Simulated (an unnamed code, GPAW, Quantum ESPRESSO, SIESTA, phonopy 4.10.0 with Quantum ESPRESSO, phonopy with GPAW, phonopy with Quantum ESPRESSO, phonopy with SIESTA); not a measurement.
**KMgI3 (Pm-3m): frozen phonons in the unit cell**

Wanted: relaxed cell and Γ modes of KMgI3 (Pm-3m), from more than one program.

Calculated with Quantum ESPRESSO 7.5; DFT LDA, plane waves, GBRV ultrasoft pseudopotentials (first level).

The structure was built from a prototype and need not be the compound's stable phase.

## (1) The structure

The structure is cubic, space group Pm-3m (No. 221). Conventional cell: a = 5.723 Å, b = 5.723 Å, c = 5.723 Å, α = 90.00°, β = 90.00°, γ = 90.00°. Nearest to K lie 12 I at 4.05 Å. Nearest to Mg lie 6 I at 2.86 Å. Nearest to I lie 2 Mg at 2.86 Å and 4 K at 4.05 Å. Farther neighbours and most contacts between anions are not listed.

## (2) A probe with smearing

A cheap run with smearing and empty bands tells whether the crystal has a gap, which sets the smearing width and the k meshes later on.

This step: DFT LDA, scalar-relativistic, plane waves, PAW; PAW set soft_1 (unnamed code).

The input, input.yaml:

```yaml
crystal:
  lattice:
    - [5.7232, 0.0, 0.0]
    - [0.0, 5.7232, 0.0]
    - [0.0, 0.0, 5.7232]
  atoms:
    - { symbol: K, position: [0.0, 0.0, 0.0] }
    - { symbol: Mg, position: [0.5, 0.5, 0.5] }
    - { symbol: I, position: [0.5, 0.5, 0.0] }
    - { symbol: I, position: [0.5, 0.0, 0.5] }
    - { symbol: I, position: [0.0, 0.5, 0.5] }
kpoints:
  mp_grid: { grid: [4, 4, 4] }
hamiltonian:
  xc: lda
  pseudopotentials: { kind: paw, paw: { folder: soft_1 }, xc_functional: pbe }
scf:
  occupations: { method: gaussian, width: 0.1 }
output:
  forces: true
  stress: true
  eigenvalues: true
```

Command:

```bash
> dft run input.yaml --threads 4 --pin off --max-ram 9216MiB --backend cpu --events-out ev --progress --plain --runs-dir out
```

Numbers of over 12 decimals in the logs are rounded to 6 here.

What it wrote:

```text
Engine: dft, aarch64-unknown-linux-gnu
Pseudopotentials: kind: paw
Pseudopotential: K, paw, valence charge 9, recommended cutoff 420 eV (normal), soft_1/K.paw
Pseudopotential: Mg, paw, valence charge 10, recommended cutoff 420 eV (normal), soft_1/Mg.paw
Pseudopotential: I, paw, valence charge 17, recommended cutoff 420 eV (normal), soft_1/I.paw
Functional definition: SPW92
  exchange = slater_x
  correlation = pw_c
Crystal: 5 atoms, lattice volume = 187.464 Å³
Basis set: ecut = 420 eV, 3743 PW (Γ)
Bands: 42, of which v1, the nominal top of the filled ones, is band 35 counted from 1 (34 counted from 0)
Symmetry: 48 space group operations
Space group: Pm-3m (ITA 221), of the structure as read, at distance tolerance 5.7e-5 Å
k-points: 10 of 64
Non-local potential: K, projectors of the file, l = 0: 3, l = 1: 2, l = 2: 2
Non-local potential: Mg, projectors of the file, l = 0: 3, l = 1: 2, l = 2: 1
[...]
--- Forces (eV/Å), atoms counted from 1 ---
  atom   1  K     -0.00000000     0.00000000     0.00000000
  atom   2  Mg     0.00000000     0.00000000     0.00000000
  atom   3  I      0.00000000     0.00000000    -0.00000000
  atom   4  I      0.00000000    -0.00000000    -0.00000000
  atom   5  I      0.00000000     0.00000000    -0.00000000
  max |Σ_I F_I| component: 2.82e-28 eV/Å
--- Stress (GPa, compression-positive) ---
       -0.776058       0.000000       0.000000
        0.000000      -0.776058       0.000000
        0.000000       0.000000      -0.776058
  P = ⅓ Tr σ = -0.7761 GPa (-7.761 kbar)
--- Band table (eV; the first three rows and the last of 10) ---
  k-point 0: bands = [... 31 lower, 3.3736, 3.7545, 3.7545, 3.7545, 5.4289, 7.3619, 9.0024, 9.0024, ... 2 higher]
  k-point 1: bands = [... 31 lower, 3.1565, 3.2188, 3.6332, 3.6332, 6.3636, 8.1391, 9.2958, 9.4019, ... 2 higher]
  k-point 2: bands = [... 31 lower, 2.8619, 3.0790, 3.5844, 3.5844, 7.7205, 8.9063, 9.1316, 9.8834, ... 2 higher]
  k-point 9: bands = [... 31 lower, 3.2367, 4.3040, 4.3040, 4.3040, 7.7385, 8.5737, 8.5737, 8.5737, ... 2 higher]
[key lines of the parts left out:]
SCF converged after 8 iterations
Free energy (F): -25471.314110 eV
Fermi energy:    4.872945 eV
```

Elapsed: 1.2 s, on 4 threads of Arm Neoverse V2, shared host; peak memory 0.47 GiB; 4.2 s of CPU time.

Numbers from this step:

```yaml
pressure: -0.7761 GPa
gap_on_the_k_mesh: 1.125 eV
volume_per_atom: 37.49 Å³
```

A gap of 1.1 eV opens on this mesh, so the crystal is taken as an insulator; the start stands at -0.78 GPa.

## (3) The level's own cell, Quantum ESPRESSO LDA

A level has its own equilibrium cell, which is sought here; levels that aren't relaxed below take the first one's cell. Plane waves with GBRV ultrasoft potentials: the basis doesn't move with the atoms and converges with the cutoff.

This step: DFT LDA, plane waves, GBRV ultrasoft pseudopotentials (Quantum ESPRESSO 7.5).

The input, relax.py:

```python
import os
import numpy as np
from ase.io import read, write
from ase.calculators.espresso import Espresso, EspressoProfile
from ase.constraints import FixSymmetry
from ase.optimize import BFGS
from ase.filters import FrechetCellFilter

def calculator(label):
    return Espresso(profile=EspressoProfile(command='mpirun -n 4 pw.x -nk 4', pseudo_dir=os.path.abspath('pseudo')), directory=label,
                    pseudopotentials={'K': 'K.upf', 'Mg': 'Mg.upf', 'I': 'I.upf'}, kpts=(4, 4, 4),
                    input_data=dict(ecutwfc=61.0, ecutrho=366.0, occupations='smearing', smearing='gaussian', degauss=0.002, conv_thr=1e-10,
                                    mixing_beta=0.7, electron_maxstep=200, tprnfor=True, tstress=True, disk_io='none'))

atoms = read('POSCAR')
atoms.set_constraint(FixSymmetry(atoms, symprec=1e-3))
atoms.calc = calculator('relax')
opt = BFGS(FrechetCellFilter(atoms), trajectory='relax.traj')
if not opt.run(fmax=0.002, steps=80):
    raise RuntimeError('relaxation not converged')
print('cell', atoms.cell.cellpar().round(4), 'volume per atom', round(atoms.get_volume() / len(atoms), 4))
```

The input, POSCAR:

```
K  Mg I 
 1.0000000000000000
     5.7232000000000003    0.0000000000000000    0.0000000000000000
     0.0000000000000000    5.7232000000000003    0.0000000000000000
     0.0000000000000000    0.0000000000000000    5.7232000000000003
 K   Mg  I  
   1   1   3
Direct
  0.0000000000000000  0.0000000000000000  0.0000000000000000
  0.4999999999999999  0.4999999999999999  0.4999999999999999
  0.4999999999999999  0.4999999999999999  0.0000000000000000
  0.4999999999999999  0.0000000000000000  0.4999999999999999
  0.0000000000000000  0.4999999999999999  0.4999999999999999
```

Command:

```bash
> python relax.py
```

What it wrote:

```text
[clock times left out]
Step          Energy          fmax
BFGS:    0    -5122.830495        0.189609
BFGS:    1    -5122.831915        0.181465
BFGS:    2    -5122.846438        0.009878
BFGS:    3    -5122.846539        0.000531
cell [ 5.655  5.655  5.655 90.    90.    90.   ] volume per atom 36.1681
```

Hardware: 4 MPI ranks.

The steps of the relaxation:

```tsv
step	energy less that of the first step (eV)	volume (Å³)
1	0.0000	187.46
2	-0.0014	187.16
3	-0.0159	180.50
4	-0.0160	180.84
```

```tsv
conventional cell, symmetrised	before	after	change
a (Å)	5.723	5.655	-1.2 %
b (Å)	5.723	5.655	-1.2 %
c (Å)	5.723	5.655	-1.2 %
volume (Å³/atom)	37.49	36.17	-3.5 %
```

Final coordinates:

```xyz
5
Lattice="5.6550 0.0000 0.0000 0.0000 5.6550 0.0000 0.0000 0.0000 5.6550" Properties=species:S:1:pos:R:3 pbc="T T T"
K     0.0000    0.0000    0.0000
Mg    2.8275    2.8275    2.8275
I     2.8275    2.8275    0.0000
I     2.8275    0.0000    2.8275
I     0.0000    2.8275    2.8275
```

Numbers from this step:

```
volume per atom : 36.17 Å³
```

The cutoff is raised for this step, since the stress converges more slowly than the forces and a low one would shrink the cell.

## (4) Displaced cells, Quantum ESPRESSO LDA (own cell)

At the zone centre all cells move alike, so single atoms of the unit cell are moved, by 0.02 Å along the few directions that symmetry leaves unlike.

The input, forces.py:

```python
import os
import numpy as np
from ase.io import read, write
from ase.calculators.espresso import Espresso, EspressoProfile
from glob import glob

def calculator(label):
    return Espresso(profile=EspressoProfile(command='mpirun -n 4 pw.x -nk 4', pseudo_dir=os.path.abspath('pseudo')), directory=label,
                    pseudopotentials={'K': 'K.upf', 'Mg': 'Mg.upf', 'I': 'I.upf'}, kpts=(4, 4, 4),
                    input_data=dict(ecutwfc=45.0, ecutrho=270.0, occupations='smearing', smearing='gaussian', degauss=0.002, conv_thr=1e-10,
                                    mixing_beta=0.7, electron_maxstep=200, tprnfor=True, tstress=False, disk_io='none'))

forces = []
for name in sorted(glob('POSCAR-*')):
    atoms = read(name, format='vasp')
    atoms.calc = calculator(name.replace('POSCAR', 'disp'))
    forces.append(atoms.get_forces())
    print(name, 'energy', round(atoms.get_potential_energy(), 6), 'eV  largest force', round(float(abs(forces[-1]).max()), 5), 'eV/A', flush=True)
np.save('forces.npy', np.array(forces))
```

The input, POSCAR:

```
K  Mg I 
 1.0000000000000000
     5.6549896999999998    0.0000000000000000    0.0000000000000000
     0.0000000000000000    5.6549896999999998    0.0000000000000000
     0.0000000000000000    0.0000000000000000    5.6549896999999998
 K   Mg  I  
   1   1   3
Direct
  0.0000000000000000  0.0000000000000000  0.0000000000000000
  0.5000000000000000  0.5000000000000000  0.5000000000000000
  0.5000000000000000  0.5000000000000000  0.0000000000000000
  0.5000000000000000  0.0000000000000000  0.5000000000000000
  0.0000000000000000  0.5000000000000000  0.5000000000000000
```

The input, displace.py:

```python
import phonopy
from phonopy.interface.calculator import read_crystal_structure, write_supercells_with_displacements

cell, info = read_crystal_structure('POSCAR', interface_mode='vasp')
ph = phonopy.Phonopy(cell, supercell_matrix=[1, 1, 1], primitive_matrix='P')
ph.generate_displacements(distance=0.02)
write_supercells_with_displacements('vasp', ph.supercell, ph.supercells_with_displacements)
ph.save('phonopy_disp.yaml')
print(len(ph.supercells_with_displacements), 'displaced supercells of', len(ph.supercell), 'atoms')
```

Command:

```bash
> python displace.py
> python forces.py
```

What it wrote:

```text
POSCAR-001 energy -5122.835578 eV  largest force 0.00216 eV/A
POSCAR-002 energy -5122.835112 eV  largest force 0.06402 eV/A
POSCAR-003 energy -5122.835015 eV  largest force 0.07483 eV/A
```

The largest force components lie between 0.0022 and 0.075 eV/Å; forces this small want a tight SCF. The forces are taken at 45 Ry, well under the cutoff of the relaxation, so they carry a larger basis error.

## (5) From forces to phonons, Quantum ESPRESSO LDA (own cell)

Forces over shifts give the constants, symmetry fills in the rest, and the drift of the forces is removed so that the acoustic modes vanish at Γ.

The input, phonons.py:

```python
import numpy as np
import phonopy

ph = phonopy.load('phonopy_disp.yaml', produce_fc=False, is_nac=False)
f = np.load('forces.npy')
ph.forces = f - f.mean(axis=1, keepdims=True)
ph.produce_force_constants()
ph.symmetrize_force_constants()
ph.run_qpoints([[0, 0, 0]])
print('THz', np.round(ph.qpoints.frequencies[0], 3))
ph.set_irreps([0, 0, 0], degeneracy_tolerance=0.05)
ph.show_irreps()
```

Command:

```bash
> python phonons.py
```

What it wrote:

```text
THz [-0.902 -0.902 -0.902 -0.    -0.    -0.     0.591  0.591  0.591  1.534
  1.534  1.534  5.796  5.796  5.796]

-------------------------------
  Irreducible representations
-------------------------------
q-point: [0. 0. 0.]
Point group: m-3m
Point group at q-point: m-3m

Original rotation matrices:

     1         2         3         4         5         6
 --------  --------  --------  --------  --------  --------
  1  0  0  -1  0  0   0 -1  0   0  1  0  -1  0  0   1  0  0
  0  1  0   0 -1  0   1  0  0  -1  0  0   0 -1  0   0  1  0
  0  0  1   0  0 -1   0  0  1   0  0 -1   0  0  1   0  0 -1

     7         8         9        10        11        12
 --------  --------  --------  --------  --------  --------
  0  1  0   0 -1  0   1  0  0  -1  0  0   0 -1  0   0  1  0
 -1  0  0   1  0  0   0 -1  0   0  1  0  -1  0  0   1  0  0
  0  0  1   0  0 -1   0  0 -1   0  0  1   0  0 -1   0  0  1

    13        14        15        16        17        18
 --------  --------  --------  --------  --------  --------
 -1  0  0   1  0  0   0  1  0   0 -1  0   0  0  1   0  0 -1
  0  1  0   0 -1  0   1  0  0  -1  0  0   1  0  0  -1  0  0
  0  0 -1   0  0  1   0  0 -1   0  0  1   0  1  0   0 -1  0

    19        20        21        22        23        24
 --------  --------  --------  --------  --------  --------
  0  0  1   0  0 -1   0  0  1   0  0 -1   0  0  1   0  0 -1
  0 -1  0   0  1  0  -1  0  0   1  0  0   0  1  0   0 -1  0
  1  0  0  -1  0  0   0 -1  0   0  1  0  -1  0  0   1  0  0

    25        26        27        28        29        30
 --------  --------  --------  --------  --------  --------
  0  0 -1   0  0  1   0  0 -1   0  0  1   0  0 -1   0  0  1
  1  0  0  -1  0  0   0 -1  0   0  1  0  -1  0  0   1  0  0
  0 -1  0   0  1  0  -1  0  0   1  0  0   0  1  0   0 -1  0

    31        32        33        34        35        36
 --------  --------  --------  --------  --------  --------
  0  0 -1   0  0  1   0  1  0   0 -1  0   1  0  0  -1  0  0
[...]
37        38        39        40        41        42
 --------  --------  --------  --------  --------  --------
[...]
43        44        45        46        47        48
 --------  --------  --------  --------  --------  --------
[...]
Transformation matrix:

 1.000  0.000  0.000
 0.000  1.000  0.000
 0.000  0.000  1.000

Rotation matrices after transformation matrix:

     E         i        C4        S4       C4^2       sgh
 --------  --------  --------  --------  --------  --------
[...]
C4        S4       C4^2       sgh       C2        sgd
 --------  --------  --------  --------  --------  --------
[...]
C4^2       sgh       C2        sgd       C3        S6
 --------  --------  --------  --------  --------  --------
[...]
C2        sgd       C3        S6        C4        S4
 --------  --------  --------  --------  --------  --------
[...]
C3        S6        C2        sgd       C3        S6
 --------  --------  --------  --------  --------  --------
[...]
C4        S4        C3        S6        C4        S4
 --------  --------  --------  --------  --------  --------
[...]
0  1  0   0 -1  0   0  0  1   0  0 -1   0  0  1   0  0 -1
  1  0  0  -1  0  0   1  0  0  -1  0  0   0 -1  0   0  1  0

    C3        S6        C2        sgd       C3        S6
 --------  --------  --------  --------  --------  --------
  0 -1  0   0  1  0  -1  0  0   1  0  0   0 -1  0   0  1  0
  0  0  1   0  0 -1   0  0  1   0  0 -1   0  0 -1   0  0  1
 -1  0  0   1  0  0   0  1  0   0 -1  0   1  0  0  -1  0  0

    C2        sgd       C3        S6        C4        S4
 --------  --------  --------  --------  --------  --------
 -1  0  0   1  0  0   0  1  0   0 -1  0   1  0  0  -1  0  0
  0  0 -1   0  0  1   0  0 -1   0  0  1   0  0 -1   0  0  1
  0 -1  0   0  1  0  -1  0  0   1  0  0   0  1  0   0 -1  0

Character table:

  1 (  -0.902): T1u
    ( 3,   0.0) ( 3, 180.0) ( 1,   0.0) ( 1, 180.0) ( 1, 180.0) ( 1,   0.0)
    ( 1,   0.0) ( 1, 180.0) ( 1, 180.0) ( 1,   0.0) ( 1, 180.0) ( 1,   0.0)
    ( 1, 180.0) ( 1,   0.0) ( 1, 180.0) ( 1,   0.0) ( 0,   0.0) ( 0,   0.0)
    ( 1, 180.0) ( 1,   0.0) ( 0,   0.0) ( 0,   0.0) ( 1,   0.0) ( 1, 180.0)
    ( 0,   0.0) ( 0,   0.0) ( 1, 180.0) ( 1,   0.0) ( 0,   0.0) ( 0,   0.0)
    ( 1,   0.0) ( 1, 180.0) ( 0,   0.0) ( 0,   0.0) ( 1,   0.0) ( 1, 180.0)
    ( 0,   0.0) ( 0,   0.0) ( 1, 180.0) ( 1,   0.0) ( 0,   0.0) ( 0,   0.0)
    ( 1, 180.0) ( 1,   0.0) ( 0,   0.0) ( 0,   0.0) ( 1,   0.0) ( 1, 180.0)

  4 (  -0.000): T1u
    ( 3,   0.0) ( 3, 180.0) ( 1,   0.0) ( 1, 180.0) ( 1, 180.0) ( 1,   0.0)
    ( 1,   0.0) ( 1, 180.0) ( 1, 180.0) ( 1,   0.0) ( 1, 180.0) ( 1,   0.0)
    ( 1, 180.0) ( 1,   0.0) ( 1, 180.0) ( 1,   0.0) ( 0,   0.0) ( 0,   0.0)
    ( 1, 180.0) ( 1,   0.0) ( 0,   0.0) ( 0,   0.0) ( 1,   0.0) ( 1, 180.0)
    ( 0,   0.0) ( 0,   0.0) ( 1, 180.0) ( 1,   0.0) ( 0,   0.0) ( 0,   0.0)
    ( 1,   0.0) ( 1, 180.0) ( 0,   0.0) ( 0,   0.0) ( 1,   0.0) ( 1, 180.0)
    ( 0,   0.0) ( 0,   0.0) ( 1, 180.0) ( 1,   0.0) ( 0,   0.0) ( 0,   0.0)
    ( 1, 180.0) ( 1,   0.0) ( 0,   0.0) ( 0,   0.0) ( 1,   0.0) ( 1, 180.0)

  7 (   0.591): T2u
[...]
10 (   1.534): T1u
[...]
13 (   5.796): T1u
    ( 3,   0.0) ( 3, 180.0) ( 1,   0.0) ( 1, 180.0) ( 1, 180.0) ( 1,   0.0)
    ( 1,   0.0) ( 1, 180.0) ( 1, 180.0) ( 1,   0.0) ( 1, 180.0) ( 1,   0.0)
    ( 1, 180.0) ( 1,   0.0) ( 1, 180.0) ( 1,   0.0) ( 0,   0.0) ( 0,   0.0)
    ( 1, 180.0) ( 1,   0.0) ( 0,   0.0) ( 0,   0.0) ( 1,   0.0) ( 1, 180.0)
    ( 0,   0.0) ( 0,   0.0) ( 1, 180.0) ( 1,   0.0) ( 0,   0.0) ( 0,   0.0)
    ( 1,   0.0) ( 1, 180.0) ( 0,   0.0) ( 0,   0.0) ( 1,   0.0) ( 1, 180.0)
    ( 0,   0.0) ( 0,   0.0) ( 1, 180.0) ( 1,   0.0) ( 0,   0.0) ( 0,   0.0)
    ( 1, 180.0) ( 1,   0.0) ( 0,   0.0) ( 0,   0.0) ( 1,   0.0) ( 1, 180.0)
```

Worked out from the results:

- highest optical zone-centre mode (no LO-TO term): 193.3 cm⁻¹
- lowest optical zone-centre mode: -30.1 cm⁻¹

No LO-TO term; unit eigenvectors of the mass-weighted matrix. Modes at Γ, with each element's share of the kinetic energy (negative means imaginary):

```tsv
mode	frequency (cm⁻¹)	symmetry	K %	Mg %	I %
1	-30.1	T1u	88	0	12
2	-30.1	T1u	88	0	12
3	-30.1	T1u	88	0	12
4	0.0	T1u	9	5	86
5	0.0	T1u	9	5	86
6	0.0	T1u	9	5	86
7	19.7	T2u	0	0	100
8	19.7	T2u	0	0	100
9	19.7	T2u	0	0	100
10	51.2	T1u	3	23	74
11	51.2	T1u	3	23	74
12	51.2	T1u	3	23	74
13	193.3	T1u	0	72	28
14	193.3	T1u	0	72	28
15	193.3	T1u	0	72	28
```

Displacements in mode 2 (-30.1 cm⁻¹), the largest set to 1:
```
K1   0.43  0.93  1.00
Mg2  0.01  0.02  0.03
I3  -0.06 -0.13 -0.03
I4  -0.06 -0.03 -0.14
I5  -0.01 -0.13 -0.14
```

Displacements in mode 14 (193.3 cm⁻¹), the largest set to 1:
```
K1   0.00 -0.01  0.00
Mg2  0.00  1.00  0.65
I3   0.00  0.04 -0.18
I4   0.00 -0.27  0.03
I5   0.00  0.04  0.03
```

The lowest optical mode at Γ is imaginary, 30i cm⁻¹.

## (6) Relaxing the cell, GPAW LDA

A level has its own equilibrium cell, which is sought here; levels that aren't relaxed below take the first one's cell. Plane waves don't move with the atoms and converge with the cutoff; the PAW setups add fixed atomic parts.

This step: DFT LDA, scalar-relativistic, plane waves, GPAW PAW setups (GPAW 26.7.0).

The input, relax.py:

```python
import os
import numpy as np
from ase.io import read, write
from gpaw import GPAW, PW, FermiDirac
from ase.constraints import FixSymmetry
from ase.optimize import BFGS
from ase.filters import FrechetCellFilter

def calculator(label):
    return GPAW(mode=PW(850), xc='LDA', kpts={'size': (4, 4, 4), 'gamma': True}, occupations=FermiDirac(0.01),
                convergence={'forces': 1e-4, 'density': 1e-7}, maxiter=200, txt=label + '.txt')

atoms = read('POSCAR')
atoms.set_constraint(FixSymmetry(atoms, symprec=1e-3))
atoms.calc = calculator('relax')
opt = BFGS(FrechetCellFilter(atoms), trajectory='relax.traj')
if not opt.run(fmax=0.002, steps=80):
    raise RuntimeError('relaxation not converged')
print('cell', atoms.cell.cellpar().round(4), 'volume per atom', round(atoms.get_volume() / len(atoms), 4))
```

POSCAR is that of step 4.

Command:

```bash
> mpirun -n 4 gpaw python relax.py
```

What it wrote:

```text
[clock times left out]
Step          Energy          fmax
BFGS:    0      -14.957072        0.018755
BFGS:    1      -14.957087        0.017865
BFGS:    2      -14.957236        0.000102
cell [ 5.6614  5.6614  5.6614 90.     90.     90.    ] volume per atom 36.2908
cell [ 5.6614  5.6614  5.6614 90.     90.     90.    ] volume per atom 36.2908
cell [ 5.6614  5.6614  5.6614 90.     90.     90.    ] volume per atom 36.2908
cell [ 5.6614  5.6614  5.6614 90.     90.     90.    ] volume per atom 36.2908
```

The steps of the relaxation:

```tsv
step	energy less that of the first step (eV)	volume (Å³)
1	0.0000	180.84
2	0.0000	180.87
3	-0.0002	181.45
```

```tsv
conventional cell, symmetrised	before	after	change
a (Å)	5.655	5.661	+0.1 %
b (Å)	5.655	5.661	+0.1 %
c (Å)	5.655	5.661	+0.1 %
volume (Å³/atom)	36.17	36.29	+0.3 %
```

Final coordinates:

```xyz
5
Lattice="5.6614 0.0000 0.0000 0.0000 5.6614 0.0000 0.0000 0.0000 5.6614" Properties=species:S:1:pos:R:3 pbc="T T T"
K     0.0000    0.0000    0.0000
Mg    2.8307    2.8307    2.8307
I     2.8307    2.8307    0.0000
I     2.8307    0.0000    2.8307
I     0.0000    2.8307    2.8307
```

Worked out from the results:

| Item | Value |
| --- | --- |
| volume per atom | 36.29 Å³ |

Its volume is 0.3 % above that of the first level. The cutoff is raised for this step, since the stress converges more slowly than the forces and a low one would shrink the cell.

(Continued in part 2 of 3.)

[Host names and launcher messages were left out of these logs when they were recorded.]

[Logs are printed without paths, hosts, clocks, repeated set-up lines and the standing remarks that a program may print on its own settings, such as how far it seeks lower states.]

[Hosts, paths, dates, database ids (printed as entryN), source tags and the programs' standing remarks are cut or masked in the printed files.]
